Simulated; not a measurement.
# CaSe/CaS: short-period superlattices, part 2 of 3

Wanted: band edges and complex bands along the stacking of CaSe/CaS. The crystals are CaSe rock salt(001) and CaS rock salt(001), on a common net of side 4.126 Å (-2.1 % and +2.2 % against typed lattice constants near PBE's). Layer spacings come from each crystal relaxed along the normal on that net, and the joins take the mean spacing. The stacks are then relaxed. The first steps treat the bulk crystals alone. PBEsol has lattice constants of its own, so the true strain differs.

PBEsol DFT, plane waves, PAW files (the session's first sound run).

So far, gap on path (eV): step 3 (band edges, strain -0.021, crystal CaSe rock salt(001)) 1.85; step 5 (the bulk crystal and its band edges, strain 0.0219, crystal CaS rock salt(001)) 2.26; step 7 (band edges of the superlattice, atomic layers of each crystal 2×2, k-mesh 6×6×2) 1.99.

### 8. Minibands and complex bands along the stacking, atomic layers of each crystal 2×2, k-mesh 6×6×2

This step: PBEsol DFT, plane waves, PAW files; complex bands by layer matching along the plane's normal.

The whole cell is now the period, so open channels are minibands and Im kz is the decay through the stack.

File input.yaml:

```yaml
crystal:
  lattice:
    - [4.126, 0.0, 0.0]
    - [0.0, 4.126, 0.0]
    - [0.0, 0.0, 11.4482902618]
  atoms:
    - { symbol: Se, position: [0.0, 0.0, 0.0017223271] }
    - { symbol: Ca, position: [0.5, 0.5, -0.0023776146] }
    - { symbol: Se, position: [0.5, 0.5, 0.2550440455] }
    - { symbol: Ca, position: [0.0, 0.0, 0.2591439872] }
    - { symbol: S, position: [0.0, 0.0, 0.5054888171] }
    - { symbol: Ca, position: [0.5, 0.5, 0.5087400516] }
    - { symbol: S, position: [0.5, 0.5, 0.7512775555] }
    - { symbol: Ca, position: [0.0, 0.0, 0.748026321] }
kpoints:
  mp_grid: { grid: [6, 6, 2] }
scf:
  occupations: { method: fixed }
  max_iter: 120
hamiltonian:
  xc: pbesol
output:
  eigenvalues: true
  transmission:
    leads: [[0, 0]]
    kpoints: [[0.0, 0.0], [0.5, 0.0]]
    e_range: [-1.5, 3.49]
    de: 0.07
```

The run is started by

```
dft run input.yaml --threads 8 --pin off --max-ram 20480MiB --backend cpu --events-out ev --progress --plain --runs-dir out
```

Wall time 8.3 s (8 threads of Intel Xeon Platinum 8375C at 2.90GHz (Ice Lake), shared host); peak memory 1.1 GiB.

Numbers from this step:

```yaml
decay_constant_at_the_filling_level_zone_centre: 0.1897 Å⁻¹
decay_constant_at_the_filling_level_slowest_listed_point: 0.1897 Å⁻¹
```

Lower lead, k parallel (0, 0); values up to 1.5 1/Å, a degenerate pair printed once or twice; energies at which all values exceed this have no row. Table of Im kz of the slowest decaying states by energy, zero at the highest filled level on the SCF mesh:

```
energy (eV)  decay 1 (Å⁻¹)  decay 2 (Å⁻¹)  decay 3 (Å⁻¹)  decay 4 (Å⁻¹)
      -1.50          0.420          0.713           1.05           1.26
      -1.29          0.436          0.634           1.02           1.24
      -1.08         0.0237          0.448          0.761          0.990
      -0.87         0.0564          0.457          0.822          0.958
      -0.73         0.0645          0.462          0.845          0.936
      -0.52          0.468          0.869          0.902           1.15
      -0.31          0.101          0.472          0.866          0.884
      -0.10          0.475          0.828          0.895           1.09
      -0.03         0.0392          0.475          0.815          0.897
       0.11         0.0909          0.171          0.476          0.788
       0.32          0.130          0.262          0.477          0.746
       0.46          0.148          0.297          0.476          0.716
       0.67          0.168          0.332          0.475          0.668
       0.88          0.182          0.353          0.473          0.615
       1.09          0.193          0.366          0.470          0.557
       1.30          0.200          0.373          0.466          0.491
       1.51          0.204          0.374          0.412          0.461
       1.65          0.205          0.349          0.373          0.457
       1.86          0.205          0.220          0.367          0.451
       2.07          0.203          0.358          0.444          0.752
       2.28          0.198          0.345          0.436          0.709
       2.49          0.191          0.328          0.427          0.662
       2.70          0.180          0.307          0.418          0.612
       2.84          0.171          0.291          0.411          0.575
       3.05          0.151          0.261          0.399          0.515
       3.26          0.117          0.223          0.387          0.448
       3.47        0.00802         0.0303          0.172          0.372
```

Lower lead, k parallel (0, 0). Re kz of states that move upwards against energy, zero at the highest filled level on the SCF mesh:

```
energy (eV)  channel 1 (Å⁻¹)  channel 2 (Å⁻¹)  channel 3 (Å⁻¹)
      -1.50            0.186                -                -
      -1.36            0.218                -                -
      -1.15                -                -                -
      -1.01                -                -                -
      -0.80           -0.231          -0.0906          -0.0906
      -0.66           -0.200                -                -
      -0.45           -0.154            0.212            0.212
      -0.31           -0.120                -                -
      -0.10           -0.202           -0.202          -0.0460
      -0.03          -0.0991          -0.0991                -
       0.04                -                -                -
       0.18                -                -                -
       0.39                -                -                -
       0.53                -                -                -
       0.74                -                -                -
       0.88                -                -                -
       1.09                -                -                -
       1.23                -                -                -
       1.44                -                -                -
       1.58                -                -                -
       1.79                -                -                -
       1.93                -                -                -
       2.07            0.167                -                -
       2.28           -0.225                -                -
       2.42           -0.150                -                -
       2.63          -0.0549                -                -
       2.77          0.00117                -                -
       2.98           0.0818                -                -
       3.12            0.134                -                -
       3.33            0.216                -                -
       3.47                -                -                -
```

Lower lead, k parallel (0.5, 0); values up to 1.5 1/Å, a degenerate pair printed once or twice; energies at which all values exceed this have no row. Table of Im kz of the slowest decaying states by energy, zero at the highest filled level on the SCF mesh:

```
energy (eV)  decay 1 (Å⁻¹)  decay 2 (Å⁻¹)  decay 3 (Å⁻¹)  decay 4 (Å⁻¹)
    -1.5000          0.459          0.614              -              -
    -1.2200          0.239          0.354          0.392           1.49
    -1.0100          0.388          0.404          0.470           1.47
    -0.7300          0.444          0.530          0.540           1.44
    -0.5200          0.508          0.588           1.42              -
    -0.2400          0.526          0.625           1.39              -
    -0.0300          0.534          0.641           1.37              -
     0.2500          0.541          0.655           1.34              -
     0.5300          0.543          0.661           1.31              -
     0.7400          0.542          0.661           1.28              -
     1.0200          0.538          0.659           1.25              -
     1.2300          0.534          0.654           1.23              -
     1.5100          0.525          0.645           1.19              -
     1.7200          0.517          0.636           1.16              -
     2.0000          0.504          0.621           1.13              -
     2.2800          0.488          0.604           1.09              -
     2.4900          0.473          0.588           1.06              -
     2.7700          0.452          0.565           1.02              -
     2.9800          0.432          0.546          0.984              -
     3.2600          0.402          0.516          0.939              -
```

At the listed wavevectors the last open channel is at -0.03 eV and the next at +2.00 eV on the grid. At +1.02 eV, the grid energy nearest the filling level (the middle of the gap on the SCF mesh), the slowest state at the listed wavevectors decays with κ = 0.190 Å⁻¹, its amplitude falling by e over 5.3 Å.

### 9. Relaxation, stack CaSe 4 / CaS 2, atomic layers of each crystal 4×2

This step: PBEsol DFT, plane waves, PAW files.

System of this step: CaSe (4) / CaS (2). The cell holds 12 atoms: 4 Se, 6 Ca and 2 S. Cell: a = 4.126 Å, b = 4.126 Å, c = 17.327 Å, α = 90.0°, β = 90.0°, γ = 90.0°. Regions: 0: CaSe, 8 atoms (4 Se and 4 Ca); 1: CaS, 4 atoms (2 S and 2 Ca). The structure's axis is c.

File input.yaml:

```yaml
crystal:
  lattice:
    - [4.126, 0.0, 0.0]
    - [0.0, 4.126, 0.0]
    - [0.0, 0.0, 17.3273621887]
  atoms:
    - { symbol: Se, position: [0.0, 0.0, 0.0] }
    - { symbol: Ca, position: [0.5, 0.5, 0.0] }
    - { symbol: Se, position: [0.5, 0.5, 0.1696470548] }
    - { symbol: Ca, position: [0.0, 0.0, 0.1696470548] }
    - { symbol: Se, position: [0.0, 0.0, 0.3392941097] }
    - { symbol: Ca, position: [0.5, 0.5, 0.3392941097] }
    - { symbol: Se, position: [0.5, 0.5, 0.5089411645] }
    - { symbol: Ca, position: [0.0, 0.0, 0.5089411645] }
    - { symbol: S, position: [0.0, 0.0, 0.6741176371] }
    - { symbol: Ca, position: [0.5, 0.5, 0.6741176371] }
    - { symbol: S, position: [0.5, 0.5, 0.8348235274] }
    - { symbol: Ca, position: [0.0, 0.0, 0.8348235274] }
kpoints:
  mp_grid: { grid: [6, 6, 2] }
scf:
  occupations: { method: fixed }
  max_iter: 120
hamiltonian:
  xc: pbesol
output:
  eigenvalues: false
  forces: true
relax:
  f_tol: 0.02
  max_steps: 40
```

Run time: 9.6 s. Hardware: 8 threads; peak memory 1.4 GiB.

Relaxation path:

```
step  energy less that of the first step (eV)  largest force component (eV/Å)
   1                                   0.0000                          0.2240
   2                                   0.0211                          0.3539
   3                                  -0.0151                          0.0245
   4                                  -0.0156                          0.0027
```

Relaxation step 2 was tried and not accepted.

Forces are held to the 16 operations that the run works with; a distortion that breaks them can't arise in this run.

The atoms that moved most (Å):

```
atom     dx     dy      dz  length
 Ca2  0.000  0.000  -0.024   0.024
 Ca8  0.000  0.000   0.024   0.024
Ca12  0.000  0.000  -0.023   0.023
Ca10  0.000  0.000   0.023   0.023
  S9  0.000  0.000  -0.016   0.016
 S11  0.000  0.000   0.016   0.016
 Se1  0.000  0.000   0.015   0.015
 Se7  0.000  0.000  -0.015   0.015
```

Numbers from this step:

| Property | Result |
| --- | --- |
| free energy | -34254.1494 eV |
| Fermi energy | 6.875 eV |

The largest force component on a free atom ends at 0.0027 eV/Å.

### 10. Band edges of the superlattice, atomic layers of each crystal 4×2, k-mesh 6×6×2

Another period, with its own band edges.

File input.yaml:

```yaml
crystal:
  lattice:
    - [4.126, 0.0, 0.0]
    - [0.0, 4.126, 0.0]
    - [0.0, 0.0, 17.3273621887]
  atoms:
    - { symbol: Se, position: [0.0, 0.0, 0.0008855237] }
    - { symbol: Ca, position: [0.5, 0.5, -0.0013852593] }
    - { symbol: Se, position: [0.5, 0.5, 0.1691959961] }
    - { symbol: Ca, position: [0.0, 0.0, 0.1701285026] }
    - { symbol: Se, position: [0.0, 0.0, 0.3397451684] }
    - { symbol: Ca, position: [0.5, 0.5, 0.3388126619] }
    - { symbol: Se, position: [0.5, 0.5, 0.5080556408] }
    - { symbol: Ca, position: [0.0, 0.0, 0.5103264238] }
    - { symbol: S, position: [0.0, 0.0, 0.6732173939] }
    - { symbol: Ca, position: [0.5, 0.5, 0.6754273193] }
    - { symbol: S, position: [0.5, 0.5, 0.8357237706] }
    - { symbol: Ca, position: [0.0, 0.0, 0.8335138452] }
kpoints:
  mp_grid: { grid: [6, 6, 2] }
  band_path: { path: [VBM, CBM], npoints: 24 }
scf:
  occupations: { method: fixed }
  max_iter: 120
hamiltonian:
  xc: pbesol
output:
  eigenvalues: true
  write_potential: true
  write_density: true
  volumetric_format: npy
```

Elapsed: 18 s, on 8 threads; peak memory 1.5 GiB; 2.3 min of CPU time.

This step gave:

```yaml
free_energy: -34254.1495 eV
gap_on_the_k_mesh: 1.916 eV
gap_on_path: 1.916 eV, by band count; negative where bands overlap
```

Levels at VBM (eV): -2.58, -2.57, -2.54, -1.58, -1.49, -1.17, -1.17, -0.92, -0.92, -0.81, -0.81, -0.53, -0.53, -0.36, -0.36, -0.06, 0.00, 0.00, 1.92, 2.27, 2.27, 3.11, 3.19, 3.40, 3.68, 3.68, 3.78, 4.04, 4.15, 4.29, 4.39, 4.51.

The searched edges give 1.92 eV, as on the mesh.

Between step 7 and this run (12 atoms and atomic layers of each crystal 4×2) the value for the gap on path moves from 1.99 eV to 1.92 eV.

### 11. Minibands and complex bands along the stacking, atomic layers of each crystal 4×2

This step: PBEsol DFT, plane waves, PAW files; complex bands by layer matching along the plane's normal.

input.yaml, as its differences from that of step 10:

```diff
@@ -20,3 +20,2 @@
   mp_grid: { grid: [6, 6, 2] }
-  band_path: { path: [VBM, CBM], npoints: 24 }
 scf:
@@ -28,4 +27,6 @@
   eigenvalues: true
-  write_potential: true
-  write_density: true
-  volumetric_format: npy
+  transmission:
+    leads: [[0, 0]]
+    kpoints: [[0.0, 0.0], [0.5, 0.0]]
+    e_range: [-1.5, 3.42]
+    de: 0.07
```

Elapsed: 14 s, on 8 threads; peak memory 1.5 GiB; 93 s of CPU time.

Numbers from this step:

```yaml
decay_constant_at_the_filling_level_zone_centre: 0.1809 Å⁻¹
decay_constant_at_the_filling_level_slowest_listed_point: 0.1809 Å⁻¹
```

Lower lead, k parallel (0, 0); values up to 1.04 1/Å, a degenerate pair printed once or twice; energies at which all values exceed this have no row. Table of Im kz of the slowest decaying states by energy, zero at the highest filled level on the SCF mesh:

```
energy (eV)  decay 1 (Å⁻¹)  decay 2 (Å⁻¹)  decay 3 (Å⁻¹)  decay 4 (Å⁻¹)
      -1.50         0.0045          0.435          0.709              -
      -1.29          0.448          0.625           1.01              -
      -1.08          0.297          0.459          0.782          0.980
      -0.94         0.0692          0.464          0.822          0.958
      -0.73        0.00537          0.471          0.857          0.925
      -0.52         0.0155         0.0245          0.476          0.879
      -0.31          0.479          0.853          0.893              -
      -0.10         0.0820          0.481          0.815          0.902
      -0.03         0.0397          0.481          0.802          0.904
       0.04         0.0699          0.113          0.481          0.788
       0.25          0.117          0.240          0.481          0.745
       0.46          0.145          0.296          0.480          0.700
       0.67          0.164          0.329          0.478          0.650
       0.88          0.177          0.350          0.475          0.596
       1.02          0.184          0.359          0.473          0.556
       1.23          0.191          0.367          0.469          0.489
       1.44          0.196          0.370          0.410          0.463
       1.65          0.197          0.309          0.368          0.457
       1.86          0.144          0.197          0.362          0.451
       2.00         0.0211          0.195          0.356          0.446
       2.21          0.190          0.343          0.437          0.724
       2.42          0.183          0.327          0.428          0.678
       2.63          0.172          0.307          0.418          0.629
       2.84          0.156          0.281          0.407          0.574
       2.98          0.142          0.261          0.399          0.535
       3.19          0.110          0.224          0.387          0.469
       3.40          0.174          0.373          0.394          0.697
```

Lower lead, k parallel (0, 0). The Re kz of states that move upwards by energy, zero at the highest filled level on the SCF mesh:

```
energy (eV)  channel 1 (Å⁻¹)  channel 2 (Å⁻¹)  channel 3 (Å⁻¹)
      -1.50                -                -                -
      -1.36           0.0362                -                -
      -1.22           0.0650                -                -
      -1.08           0.0932                -                -
      -0.94            0.122                -                -
      -0.87            0.137                -                -
      -0.73            0.166            0.166                -
      -0.59          -0.0943          -0.0943                -
      -0.45           -0.158                -                -
      -0.31           -0.119           0.0795           0.0795
      -0.17          -0.0757                -                -
      -0.03           -0.116           -0.116                -
       0.11                -                -                -
       0.25                -                -                -
       0.32                -                -                -
       0.46                -                -                -
       0.60                -                -                -
       0.74                -                -                -
       0.88                -                -                -
       1.02                -                -                -
       1.16                -                -                -
       1.30                -                -                -
       1.44                -                -                -
       1.58                -                -                -
       1.65                -                -                -
       1.79                -                -                -
       1.93           0.0729                -                -
       2.07           -0.129                -                -
       2.21          -0.0334                -                -
       2.35           0.0412                -                -
       2.49            0.106                -                -
       2.63            0.165                -                -
       2.77           -0.142                -                -
       2.84           -0.115                -                -
       2.98          -0.0622                -                -
       3.12                -                -                -
       3.26           0.0403                -                -
       3.40          0.00947            0.100                -
```

Lower lead, k parallel (0.5, 0); values up to 1.04 1/Å, a degenerate pair printed once or twice; energies at which all values exceed this have no row. Table of Im kz of the slowest decaying states by energy, zero at the highest filled level on the SCF mesh:

```
energy (eV)  decay 1 (Å⁻¹)  decay 2 (Å⁻¹)  decay 3 (Å⁻¹)
      -1.50         0.0957          0.399          0.617
      -1.36          0.142          0.383          0.543
      -1.22          0.208          0.253          0.475
      -1.08          0.340          0.356          0.528
      -0.94          0.411          0.475          0.520
      -0.87          0.465          0.490          0.507
      -0.73          0.496          0.553              -
      -0.59          0.509          0.584              -
      -0.45          0.519          0.606              -
      -0.31          0.527          0.623              -
      -0.17          0.533          0.635              -
      -0.03          0.538          0.645              -
       0.11          0.541          0.652              -
       0.25          0.543          0.657              -
       0.32          0.543          0.659              -
       0.46          0.544          0.661              -
       0.60          0.543          0.662              -
       0.74          0.539          0.546          0.662
       0.88          0.536          0.545          0.661
       1.02          0.533          0.543          0.658
       1.16          0.530          0.539          0.655
       1.30          0.526          0.535          0.651
       1.44          0.521          0.530          0.646
       1.58          0.516          0.525          0.641
       1.65          0.513          0.522          0.637
       1.79          0.507          0.516          0.631
       1.93          0.500          0.508          0.623
       2.07          0.493          0.500          0.615
       2.21          0.488          0.606              -
       2.35          0.479          0.596              -
       2.49          0.469          0.585              -
       2.63          0.458          0.573           1.03
       2.77          0.446          0.561           1.01
       2.84          0.439          0.555           1.00
       2.98          0.425          0.541          0.979
       3.12          0.410          0.526          0.957
       3.26          0.394          0.510          0.934
       3.40          0.376          0.493          0.910
```

At the listed wavevectors the last open channel is at -0.03 eV and the next at +1.93 eV on the grid. At +0.95 eV, the grid energy nearest the filling level (the middle of the gap on the SCF mesh), the slowest state at the listed wavevectors decays with κ = 0.181 Å⁻¹, its amplitude falling by e over 5.5 Å.

[end of part 2 of 3]

[Logs are printed without paths, hosts, clocks, repeated set-up lines and the standing remarks that a program may print on its own settings, such as how far it seeks lower states.]

[Hosts, paths, dates, database ids (printed as entryN), source tags and the programs' standing remarks are cut or masked in the printed files.]
